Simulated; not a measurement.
# Phonon-limited resistivity of Au-Os-Os-Au stack of (111) layers

The plan: relax Au-Os-Os-Au stack of (111) layers, check its phonons, and, if the lattice is stable, compute its Eliashberg function and ρ(T).

Program: an electronic-structure code. Level of theory: DFT PBEsol, scalar-relativistic, plane waves, PAW; PAW set soft_1. Results are calculated unless marked as measured.

### 1. The structure

The cell holds 4 atoms: 2 Au and 2 Os. Its edges and angles: a = 2.709 Å, b = 2.709 Å, c = 17.637 Å, α = 90.0°, β = 90.0°, γ = 120.0°. Vacuum lies along c.

### 2. Rough relaxation

Large forces or a large pressure at the start call for a first relaxation with loose thresholds.

input.yaml

```yaml
crystal:
  lattice:
    - [2.70946, 0.0, 0.0]
    - [-1.35473, 2.34646, 0.0]
    - [0.0, 0.0, 17.6368]
  atoms:
    - { symbol: Au, position: [0.0, 0.0, 0.31184794] }
    - { symbol: Os, position: [0.33333333, 0.66666667, 0.43728265] }
    - { symbol: Os, position: [0.66666667, 0.33333333, 0.56271735] }
    - { symbol: Au, position: [0.0, 0.0, 0.68815206] }
  periodic: [true, true, false]
kpoints:
  mp_grid: { grid: [9, 9, 1] }
hamiltonian:
  xc: pbesol
  pseudopotentials: { kind: paw, paw: { folder: soft_1 }, xc_functional: pbe }
scf:
  occupations: { method: gaussian, width: 0.1 }
output:
  forces: true
  stress: true
  eigenvalues: true
relax:
  adjacent_minimum: "off"
  f_tol: 0.05
  max_steps: 80
  cell: { stress_2d_tol: 0.02 }
```

Command:

```
$ dft run input.yaml --threads 4 --pin off --max-ram 12288MiB --backend cpu --events-out ev --progress --plain --runs-dir out
```

Numbers of over 12 decimals in the logs are rounded to 6 here.

The log of the run:

```text
Warning: crystal.periodic: the lattice vector that does not repeat stood 0.000° off the slab's normal, 17.637 Å along it as the deck builds it. The run solves the slab on a vector along the normal, 37.074 Å long, with every atom where it was (on the deck's vector they left 11.00 Å outside them, and the widest stretch free of ions among them is 2.21 Å). A fractional position that the run reports is one of the run's ce [...]
The last accepted step is kept in <dir> (removed where the run ends without a failure and the disk answers)
crystal.periodic: the lattice vector that does not repeat stood 0.000° off the slab's normal, 17.637 Å along it as the deck builds it. The run solves the slab on a vector along the normal, 37.074 Å long, with every atom where it was (on the deck's vector they left 11.00 Å outside them, and the widest stretch free of ions among them is 2.21 Å). A fractional position that the run reports is one of the run's cell, which [...]
Engine: dft, aarch64-unknown-linux-gnu
Pseudopotentials: kind: paw
Pseudopotential: Au, paw, valence charge 19, recommended cutoff 420 eV (normal), soft_1/Au.paw
Pseudopotential: Os, paw, valence charge 16, recommended cutoff 420 eV (normal), soft_1/Os.paw
Functional definition: PBEsol
  exchange = pbesol_x
  correlation = pbesol_c
Crystal: 4 atoms, lattice volume = 235.701 Å³
Basis set: ecut = 420 eV, 4653 PW (Γ), exchange–correlation on 40×40×500 points (8 copies of the dense FFT grid, shifted against one another)
Bands: 42, of which v1, the nominal top of the filled ones, is band 35 counted from 1 (34 counted from 0)
Symmetry: 12 space group operations
Space group: P-3m1 (ITA 164), of the structure as read, at distance tolerance 6.2e-5 Å
k-points: 12 of 81
Non-local potential: Au, projectors of the file, l = 0: 3, l = 1: 2, l = 2: 2, l = 3: 1
Non-local potential: Os, projectors of the file, l = 0: 3, l = 1: 2, l = 2: 2, l = 3: 1
PAW form: soft (Blöchl's): semilocal exchange-correlation on the pseudo side does not see the compensation charge
PAW frozen core: Au, regenerated for the run's functional, and the local potential with it (the file was generated under x = pbe(κ = 0.804, μ = 0.219515), c = pbe(β = 0.066725))
PAW frozen core: Os, regenerated for the run's functional, and the local potential with it (the file was generated under x = pbe(κ = 0.804, μ = 0.219515), c = pbe(β = 0.066725))
PAW one-centre angular grid: Au, 590 points (default); XC on 64 Gauss nodes
PAW one-centre angular grid: Os, 590 points (default); XC on 64 Gauss nodes
Initial density: superposition of atomic densities (neutral atoms: chi_scale 0, normalization atom)
Initial wavefunctions: pseudopotential atomic-orbital guess
Functional: x = pbesol(κ = 0.804, μ = 0.123457), c = pbesol(β = 0.046)
SCF iter   1: F=—  HF=-48524.168223 eV  |F-HF|=—  |Δ(HF+E_count)|=         —  Δρ=7.72e-2  dr2=7.95e1  ethr=3.10e-3  ⟨swp⟩=16.6  Hψ=4067  notcnv=0  defer=2
preconditioner: auto → LDOS  [metal: Δε(μ)=0.086 eV  Ē_g=7.343 eV  σ=0.100 eV  W_gap=0.45  n_scr=26 (ndim 8)  ℏωp=14.9 eV  f_vac=0.718  D(μ)=4.54/eV (n_scr^D=22)  β→1.0]
SCF iter   2: F=—  HF=-48521.176595 eV  |F-HF|=—  |Δ(HF+E_count)|=    2.99e0  Δρ=4.26e-2  dr2=6.10e0  ethr=3.10e-3  ⟨swp⟩=4.3  Hψ=1530  notcnv=0  defer=13
SCF iter   3: F=—  HF=-48520.215145 eV  |F-HF|=—  |Δ(HF+E_count)|=   9.61e-1  Δρ=1.69e-2  dr2=2.53e0  ethr=3.10e-3  ⟨swp⟩=3.2  Hψ=1357  notcnv=0  defer=18
SCF iter   4: F=—  HF=-48519.971900 eV  |F-HF|=—  |Δ(HF+E_count)|=   2.43e-1  Δρ=4.48e-3  dr2=7.21e-2  ethr=3.10e-3  ⟨swp⟩=2.6  Hψ=869  notcnv=0  defer=18
SCF iter   5: F=—  HF=-48519.968258 eV  |F-HF|=—  |Δ(HF+E_count)|=   3.64e-3  Δρ=1.57e-3  dr2=1.09e-2  ethr=1.03e-4  ⟨swp⟩=3.5  Hψ=1335  notcnv=0  defer=20
SCF iter   6: F=—  HF=-48519.969520 eV  |F-HF|=—  |Δ(HF+E_count)|=   1.26e-3  Δρ=3.30e-4  dr2=5.20e-4  ethr=1.56e-5  ⟨swp⟩=3.4  Hψ=1059  notcnv=0  defer=20
SCF iter   7: F=—  HF=-48519.969637 eV  |F-HF|=—  |Δ(HF+E_count)|=   1.17e-4  Δρ=1.32e-4  dr2=1.52e-4  ethr=7.42e-7  ⟨swp⟩=3.8  Hψ=1185  notcnv=0  defer=20
SCF iter   8: F=—  HF=-48519.969624 eV  |F-HF|=—  |Δ(HF+E_count)|=   1.25e-5  Δρ=5.39e-5  dr2=1.39e-5  ethr=2.17e-7  ⟨swp⟩=2.8  Hψ=913  notcnv=0  defer=20
SCF iter   9: F=—  HF=-48519.969571 eV  |F-HF|=—  |Δ(HF+E_count)|=   5.33e-5  Δρ=1.07e-5  dr2=4.79e-7  ethr=1.99e-8  ⟨swp⟩=3.4  Hψ=1015  notcnv=0  defer=20
iter 10 did not close the SCF: its close was put off until two iterations running show no level that it waits for move by more than its bar (scf_convergence_deferred on its scf_iter line)
SCF iter  10: F=-48519.969571 eV  HF=-48519.969571 eV  |F-HF|=3.41e-8  |Δ(HF+E_count)|=   5.89e-7  Δρ=2.60e-6  dr2=1.09e-8  ethr=1.43e-10  ⟨swp⟩=24.0  Hψ=4043  notcnv=0
iter 11 did not close the SCF: its close was put off until two iterations running show no level that it waits for move by more than its bar (scf_convergence_deferred on its scf_iter line)
SCF iter  11: F=-48519.969571 eV  HF=-48519.969571 eV  |F-HF|=1.22e-9  |Δ(HF+E_count)|=   3.48e-8  Δρ=9.38e-7  dr2=2.28e-9  ethr=1.55e-11  ⟨swp⟩=6.9  Hψ=2345  notcnv=0
SCF iter  12: F=-48519.969571 eV  HF=-48519.969571 eV  |F-HF|=1.54e-9  |Δ(HF+E_count)|=   1.14e-9  Δρ=2.42e-7  dr2=1.63e-10  ethr=3.25e-12  ⟨swp⟩=4.4  Hψ=1984  notcnv=0
SCF 1 converged in 12 iterations: F = -48519.969571 eV  dr2 = 1.63e-10
  greatest PAW one-centre occupation: 1.000 electrons in one spin orbital (limit 2), on the Au atom at site 3 (counted from 0), in its partial waves of l = 0
relax step   1: F+E_penalty+E_count = -48519.96957149 eV  Δ(F+E_penalty+E_count) = +0.000e0 eV  max|allowed force component| = 3.439e0 eV/Å  Δτ_max = 0.0000 Å  P = +11.943 N/m  Ω = 235.701 Å³  fix = [c, alpha, beta]  reactions: c +0.000 N/m  (12 SCF iters, dr2 threshold 1.00e-7 eV, accepted)
Crystal: 4 atoms, lattice volume = 245.321 Å³
Basis set: ecut = 420 eV, 4755 PW (Γ), exchange–correlation on 40×40×500 points (8 copies of the dense FFT grid, shifted against one another)
Initial density: handed on by an earlier stage of this run
Initial wavefunctions: those handed on with the density
iter 1 solved again at ethr=1.26e-3 eV; its pass at ethr=3.10e-3 eV (dr2=8.85e-1 eV) is discarded
SCF iter   1: F=—  HF=-48520.352101 eV  |F-HF|=—  |Δ(HF+E_count)|=         —  Δρ=1.23e-2  dr2=8.61e-1  ethr=1.26e-3  ⟨swp⟩=2.1  Hψ=3824  notcnv=0
preconditioner: auto → LDOS  [metal: Δε(μ)=0.044 eV  Ē_g=7.503 eV  σ=0.100 eV  W_gap=0.25  n_scr=26 (ndim 8)  ℏωp=14.6 eV  f_vac=0.711  D(μ)=3.41/eV (n_scr^D=18)  β→1.0]
[...]
preconditioner: auto → LDOS  [metal: Δε(μ)=0.030 eV  Ē_g=7.142 eV  σ=0.100 eV  W_gap=0.17  n_scr=26 (ndim 8)  ℏωp=14.7 eV  f_vac=0.708  D(μ)=4.42/eV (n_scr^D=20)  β→1.0]
SCF iter   2: F=—  HF=-48520.537273 eV  |F-HF|=—  |Δ(HF+E_count)|=   1.67e-2  Δρ=6.17e-3  dr2=3.05e-1  ethr=3.25e-4  ⟨swp⟩=3.8  Hψ=1199  notcnv=0
SCF iter   3: F=—  HF=-48520.467349 eV  |F-HF|=—  |Δ(HF+E_count)|=   6.99e-2  Δρ=1.02e-3  dr2=1.74e-3  ethr=3.25e-4  ⟨swp⟩=3.1  Hψ=1145  notcnv=0  defer=13
SCF iter   4: F=—  HF=-48520.468728 eV  |F-HF|=—  |Δ(HF+E_count)|=   1.38e-3  Δρ=4.29e-4  dr2=9.90e-4  ethr=2.49e-6  ⟨swp⟩=4.2  Hψ=1397  notcnv=0  defer=13
SCF iter   5: F=—  HF=-48520.468628 eV  |F-HF|=—  |Δ(HF+E_count)|=   1.00e-4  Δρ=1.41e-4  dr2=4.02e-5  ethr=1.41e-6  ⟨swp⟩=3.0  Hψ=938  notcnv=0  defer=13
SCF iter   6: F=—  HF=-48520.468627 eV  |F-HF|=—  |Δ(HF+E_count)|=   8.53e-7  Δρ=4.12e-5  dr2=1.67e-5  ethr=5.74e-8  ⟨swp⟩=3.4  Hψ=1170  notcnv=0  defer=13
SCF iter   7: F=—  HF=-48520.468628 eV  |F-HF|=—  |Δ(HF+E_count)|=   1.17e-6  Δρ=1.82e-5  dr2=8.03e-7  ethr=2.38e-8  ⟨swp⟩=2.9  Hψ=813  notcnv=0  defer=13
SCF iter   8: F=-48520.468629 eV  HF=-48520.468629 eV  |F-HF|=8.94e-8  |Δ(HF+E_count)|=   5.98e-7  Δρ=8.29e-6  dr2=1.48e-7  ethr=5.71e-10  ⟨swp⟩=17.7  Hψ=3297  notcnv=0
SCF 3 converged in 8 iterations: F = -48520.468629 eV  dr2 = 1.48e-7
relax step   3: F+E_penalty+E_count = -48520.46862881 eV  Δ(F+E_penalty+E_count) = -2.681e-1 eV  max|allowed force component| = 1.224e0 eV/Å  Δτ_max = 0.1356 Å  P = -5.314 N/m  Ω = 243.074 Å³  energy of the carried Pulay correction = -1.018e-3 eV  fix = [c, alpha, beta]  reactions: c -0.000 N/m  (8 SCF iters, dr2 threshold 4.00e-7 eV, accepted)
[...]
relax step   4: F+E_penalty+E_count = -48520.55183436 eV  Δ(F+E_penalty+E_count) = -8.321e-2 eV  max|allowed force component| = 2.764e-1 eV/Å  Δτ_max = 0.1412 Å  P = +2.698 N/m  Ω = 241.404 Å³  energy of the carried Pulay correction = -7.899e-4 eV  fix = [c, alpha, beta]  reactions: c +0.000 N/m  (8 SCF iters, dr2 threshold 4.00e-7 eV, accepted)
[...]
relax step   5: F+E_penalty+E_count = -48520.56749640 eV  Δ(F+E_penalty+E_count) = -1.566e-2 eV  max|allowed force component| = 1.682e-2 eV/Å  Δτ_max = 0.0460 Å  P = +0.163 N/m  Ω = 242.070 Å³  energy of the carried Pulay correction = -8.810e-4 eV  fix = [c, alpha, beta]  reactions: c +0.000 N/m  (6 SCF iters, dr2 threshold 4.00e-7 eV, accepted)
[...]
relax step   6: F+E_penalty+E_count = -48520.56754696 eV  Δ(F+E_penalty+E_count) = -5.056e-5 eV  max|allowed force component| = 3.347e-4 eV/Å  Δτ_max = 0.0031 Å  P = -0.001 N/m  Ω = 242.123 Å³  energy of the carried Pulay correction = -8.882e-4 eV  fix = [c, alpha, beta]  reactions: c -0.000 N/m  (6 SCF iters, dr2 threshold 2.41e-8 eV, accepted)
Initial wavefunctions: pseudopotential atomic-orbital guess (no wavefunctions were taken with the density)
iter 1 solved again at ethr=1.12e-7 eV; its pass at ethr=3.10e-3 eV (dr2=7.83e-5 eV) is discarded
SCF iter   1: F=—  HF=-48520.567059 eV  |F-HF|=—  |Δ(HF+E_count)|=         —  Δρ=8.42e-5  dr2=9.11e-7  ethr=1.12e-7  ⟨swp⟩=7.8  Hψ=6621  notcnv=0
preconditioner: auto → LDOS  [insulator: Δε(μ)=0.114 eV  Ē_g=7.353 eV  σ=0.100 eV  W_gap=0.57  n_scr=26 (ndim 8)  ℏωp=14.7 eV  f_vac=0.711  D(μ)=3.58/eV (n_scr^D=18)  ε∞_Penn≈5.0  β→1.0]
SCF iter   2: F=—  HF=-48520.568443 eV  |F-HF|=—  |Δ(HF+E_count)|=   1.38e-3  Δρ=1.04e-5  dr2=2.69e-7  ethr=1.30e-9  ⟨swp⟩=5.2  Hψ=1650  notcnv=0
SCF iter   3: F=—  HF=-48520.568436 eV  |F-HF|=—  |Δ(HF+E_count)|=   7.00e-6  Δρ=3.86e-6  dr2=4.50e-8  ethr=3.84e-10  ⟨swp⟩=3.4  Hψ=1248  notcnv=0
SCF iter   4: F=—  HF=-48520.568442 eV  |F-HF|=—  |Δ(HF+E_count)|=   6.16e-6  Δρ=8.51e-7  dr2=3.46e-9  ethr=6.43e-11  ⟨swp⟩=3.7  Hψ=1146  notcnv=0
SCF iter   5: F=—  HF=-48520.568443 eV  |F-HF|=—  |Δ(HF+E_count)|=   7.06e-7  Δρ=5.33e-7  dr2=3.75e-9  ethr=4.94e-12  ⟨swp⟩=4.0  Hψ=1315  notcnv=0
SCF iter   6: F=—  HF=-48520.568443 eV  |F-HF|=—  |Δ(HF+E_count)|=   4.74e-8  Δρ=1.58e-7  dr2=1.35e-10  ethr=4.94e-12  ⟨swp⟩=2.8  Hψ=808  notcnv=0
SCF iter   7: F=—  HF=-48520.568443 eV  |F-HF|=—  |Δ(HF+E_count)|=   1.55e-9  Δρ=2.74e-8  dr2=6.27e-12  ethr=1.00e-12  ⟨swp⟩=2.9  Hψ=948  notcnv=0
SCF iter   8: F=-48520.568443 eV  HF=-48520.568443 eV  |F-HF|=4.37e-9  |Δ(HF+E_count)|=   1.53e-9  Δρ=1.49e-8  dr2=4.67e-13  ethr=1.00e-12  ⟨swp⟩=16.8  Hψ=3899  notcnv=0
SCF 7 converged in 8 iterations: F = -48520.568443 eV  dr2 = 4.67e-13
relax step   7: F+E_penalty+E_count = -48520.56844299 eV  Δ(F+E_penalty+E_count) = -8.960e-4 eV  max|allowed force component| = 4.403e-4 eV/Å  Δτ_max = 0.0000 Å  P = -0.009 N/m  Ω = 242.123 Å³  fix = [c, alpha, beta]  reactions: c -0.000 N/m  stress off target by 8.74e-3 N/m on what of the cell is left free  SCF on the basis re-selected at this cell (its energy is not comparable with the rows above)  (8 SCF iters)
basis re-selected at this cell: Δ(F+E_penalty+E_count) = -8.960e-4 eV, ΔP = -0.008 N/m vs the last step (what re-selecting the basis moved, of the pressure what is left beyond the Pulay correction that the steps carried, after the strain that the cell walked since its last selection, with what the two solves' SCF thresholds leave and, on support functions, any second-order correction that the steps lacked; it is no m [...]
SCF converged after 8 iterations
Free energy (F): -48520.568443 eV
Harris-Foulkes:  -48520.568443 eV  (|F-HF|=4.37e-9)
Internal energy: -48520.550550 eV  (E = F + TS)
E sigma→0 (E₀):  -48520.559496 eV
Entropy (-TS):   -0.017893 eV (-4.473 meV/atom)
Fermi energy:    -5.278427 eV
--- Per-component energies (eV) ---
  E_band       = -2521.219903
  E_kinetic    = 2139.323176
  E_local      = -427351.100479  (includes V_loc(G=0)·N_el)
  E_nonlocal   = 601.161148
  E_hartree    = 212201.068630
  E_xc         = -892.480918
  E_vxc        = -1012.816968  (∫ρ·V_xc dr)
  E_paw        = -37009.958590  (= ΣΔE_a)
  E_vpaw       = -1299.928300  (= ΣTr[D̂ρ^β])
  E_aug_tail   = 0.004048  (compensation charges beyond the density's cutoff)
  E_ewald      = 201790.317386
  E_core_change = 1.115049  (= ΣΔE_core)
  E_smearing   = -0.017893  (= −TS)
  E_closure    = -0.000000  (closes the sum)
  Σ components = -48520.568443   (vs F -48520.568443, Δ=0.00e0)
--- Forces (eV/Å), atoms counted from 1 ---
  atom   1  Au     0.00000000     0.00000000     0.00044031
  atom   2  Os    -0.00000000    -0.00000000     0.00040781
  atom   3  Os     0.00000000     0.00000000    -0.00040781
  atom   4  Au    -0.00000000    -0.00000000    -0.00044031
  max |Σ_I F_I| component: 1.39e-17 eV/Å
--- 2D stress c σ (N/m, compression-positive) ---
       -0.008741       0.000000       0.000000
        0.000000      -0.008741      -0.000000
        0.000000      -0.000000      -0.000000
  P = ½ c Tr σ = -0.0087 N/m
--- Band table (eV; the first three rows and the last of 12) ---
  k-point 0: bands = [... 31 lower, -7.6726, -7.6165, -7.4250, -7.4250, -6.4211, -5.4750, -5.4750, -5.2055, ... 3 higher]
  k-point 1: bands = [... 31 lower, -7.9704, -7.7496, -7.4861, -7.3372, -6.1536, -5.5190, -5.5156, -4.8919, ... 3 higher]
  k-point 2: bands = [... 31 lower, -8.0736, -7.4391, -7.4275, -6.6211, -6.6143, -5.2052, -4.8228, -3.4269, ... 3 higher]
  k-point 11: bands = [... 31 lower, -7.2473, -6.7756, -5.0593, -4.0700, -4.0700, -0.9909, -0.2654, 0.1230, ... 3 higher]
--- Relaxed structure (6 steps of the walk, 6 accepted, 1 SCFs on fresh bases) ---
  F+E_penalty+E_count = -48520.56844299 eV   max|allowed force component| = 4.403e-4 eV/Å   (the final SCF, on the basis selected at the relaxed cell)
  cell:  # Å, volume = 242.1233 Å³
    - [2.746127, 0.0, 0]
    - [-1.373063, 2.378216, 0]
    - [0, 0, 37.073601007232]
  atoms:
    - { symbol: Au, position: [-6.046143236672878e-18, -1.7274694961922406e-18, 0.145399] }
    - { symbol: Os, position: [0.333333, 0.666667, 0.210905] }
    - { symbol: Os, position: [0.666667, 0.333333, 0.264819] }
    - { symbol: Au, position: [6.046143236672874e-18, 1.7274694961922392e-18, 0.330325] }
```

It took 21 s on 4 threads of Arm Neoverse V1, shared host; peak memory 0.65 GiB.

Relaxation path:

| step | energy less that of the first step (eV) | largest force component (eV/Å) | volume (Å³) |
| --- | --- | --- | --- |
| 1 | 0.0000 | 3.4394 | 235.70 |
| 2 | -0.2309 | 4.6690 | 245.32 |
| 3 | -0.4991 | 1.2239 | 243.07 |
| 4 | -0.5823 | 0.2764 | 241.40 |
| 5 | -0.5979 | 0.0168 | 242.07 |
| 6 | -0.5980 | 0.0003 | 242.12 |
| 7* | -0.5989 | 0.0004 | 242.12 |

Relaxation steps marked * repeat the geometry before them on a plane-wave basis chosen anew for their cell, so energy and pressure can jump there.

The run keeps the 12 symmetry operations that it works with, so distortions that break them were not tested.

| cell as run | before | after | change |
| --- | --- | --- | --- |
| a (Å) | 2.709 | 2.746 | +1.4 % |
| b (Å) | 2.709 | 2.746 | +1.4 % |

The atoms that moved most (Å, along periodic axes as changes of fractional coordinates times the final cell, across vacuum about the mean position):

| atom | dx | dy | dz | length |
| --- | --- | --- | --- | --- |
| Au1 | 0.000 | 0.000 | -0.110 | 0.110 |
| Au4 | 0.000 | 0.000 | 0.110 | 0.110 |
| Os2 | 0.000 | 0.000 | 0.107 | 0.107 |
| Os3 | 0.000 | 0.000 | -0.107 | 0.107 |

The relaxed structure:

```xyz
4
Lattice="2.7461 0.0000 0.0000 -1.3731 2.3782 0.0000 0.0000 0.0000 37.0736" Properties=species:S:1:pos:R:3
Au    0.0000    0.0000    5.3905
Os    0.0000    1.5855    7.8190
Os    1.3731    0.7927    9.8178
Au    0.0000    0.0000   12.2463
```

This step gave:

```yaml
metallic_on_mesh: yes
gap_on_the_k_mesh: 0 eV
```

The relaxation ends with a largest force component of 4.4e-4 eV/Å.

### 3. Relaxation

The structure is brought to rest under this functional.

input.yaml, the sections that differ from step 2:

```yaml
crystal:
  lattice:
    - [2.7461267558, 0.0, 0.0]
    - [-1.3730633779, 2.3782155326, 0.0]
    - [0.0, 0.0, 37.0736010072]
  atoms:
    - { symbol: Au, position: [0.0, 0.0, 0.1453991304] }
    - { symbol: Os, position: [0.3333333333, 0.6666666667, 0.2109052839] }
    - { symbol: Os, position: [0.6666666667, 0.3333333333, 0.2648186685] }
    - { symbol: Au, position: [0.0, 0.0, 0.330324822] }
  periodic: [true, true, false]
kpoints:
  mp_grid: { grid: [12, 12, 1] }
relax:
  adjacent_minimum: "off"
  f_tol: 0.005
  max_steps: 80
  cell: { stress_2d_tol: 0.02 }
# hamiltonian, scf, output: as in step 2
```

The log of the run:

```text
[the first part of the log is left out]
  E_aug_tail   = 0.004031  (compensation charges beyond the density's cutoff)
  E_ewald      = 202193.562904
  E_core_change = 1.115049  (= ΣΔE_core)
  E_smearing   = -0.012110  (= −TS)
  E_closure    = 0.000000  (closes the sum)
  Σ components = -48520.615094   (vs F -48520.615094, Δ=0.00e0)
--- Forces (eV/Å), atoms counted from 1 ---
  atom   1  Au     0.00000000    -0.00000000     0.00014638
  atom   2  Os     0.00000000     0.00000000    -0.00036442
[...]
P = ½ c Tr σ = -0.0014 N/m
--- Band table (eV; the first three rows and the last of 19) ---
[...]
--- Relaxed structure (5 steps of the walk, 4 accepted, 1 SCFs on fresh bases) ---
[...]
cell:  # Å, volume = 240.7571 Å³
    - [2.738368, 0, 0]
    - [-1.369184, 2.371497, 0]
    - [0, 0, 37.0736010072]
  atoms:
    - { symbol: Au, position: [-7.943626414805937e-19, 0, 0.144604] }
    - { symbol: Os, position: [0.333333, 0.666667, 0.210957] }
    - { symbol: Os, position: [0.666667, 0.333333, 0.264767] }
    - { symbol: Au, position: [7.943626414805934e-19, 0, 0.331120] }
```

It took 25 s on 4 threads; peak memory 0.7 GiB.

Step by step:

| step | energy less that of the first step (eV) | largest force component (eV/Å) | volume (Å³) |
| --- | --- | --- | --- |
| 1 | 0.0000 | 0.1886 | 242.12 |
| 2 | 0.0037 | 0.1851 | 239.69 |
| 3 | -0.0056 | 0.0400 | 240.59 |
| 4 | -0.0056 | 0.0100 | 240.80 |
| 5 | -0.0056 | 0.0003 | 240.76 |
| 6 | -0.0055 | 0.0004 | 240.76 |

The log counts 1 steps on a newly chosen plane-wave basis, not all of them marked here; energy and pressure can jump at such steps. Relaxation step 2 was tried and not accepted.

| cell as run | before | after | change |
| --- | --- | --- | --- |
| a (Å) | 2.746 | 2.738 | -0.3 % |
| b (Å) | 2.746 | 2.738 | -0.3 % |

The atoms that moved most (Å, along periodic axes as changes of fractional coordinates times the final cell, across vacuum about the mean position):

| atom | dx | dy | dz | length |
| --- | --- | --- | --- | --- |
| Au4 | 0.000 | 0.000 | 0.029 | 0.029 |
| Au1 | 0.000 | 0.000 | -0.029 | 0.029 |

Final coordinates:

```xyz
4
Lattice="2.7384 0.0000 0.0000 -1.3692 2.3715 0.0000 0.0000 0.0000 37.0736" Properties=species:S:1:pos:R:3
Au    0.0000    0.0000    5.3610
Os    0.0000    1.5810    7.8209
Os    1.3692    0.7905    9.8159
Au    0.0000    0.0000   12.2758
```

The relaxation ends with a largest force component of 3.6e-4 eV/Å.

(Part 1 of 3 ends here.)

[Logs are printed without paths, hosts, clocks, repeated set-up lines and the standing remarks that a program may print on its own settings, such as how far it seeks lower states.]

[Hosts, paths, dates, database ids (printed as entryN), source tags and the programs' standing remarks are cut or masked in the printed files.]
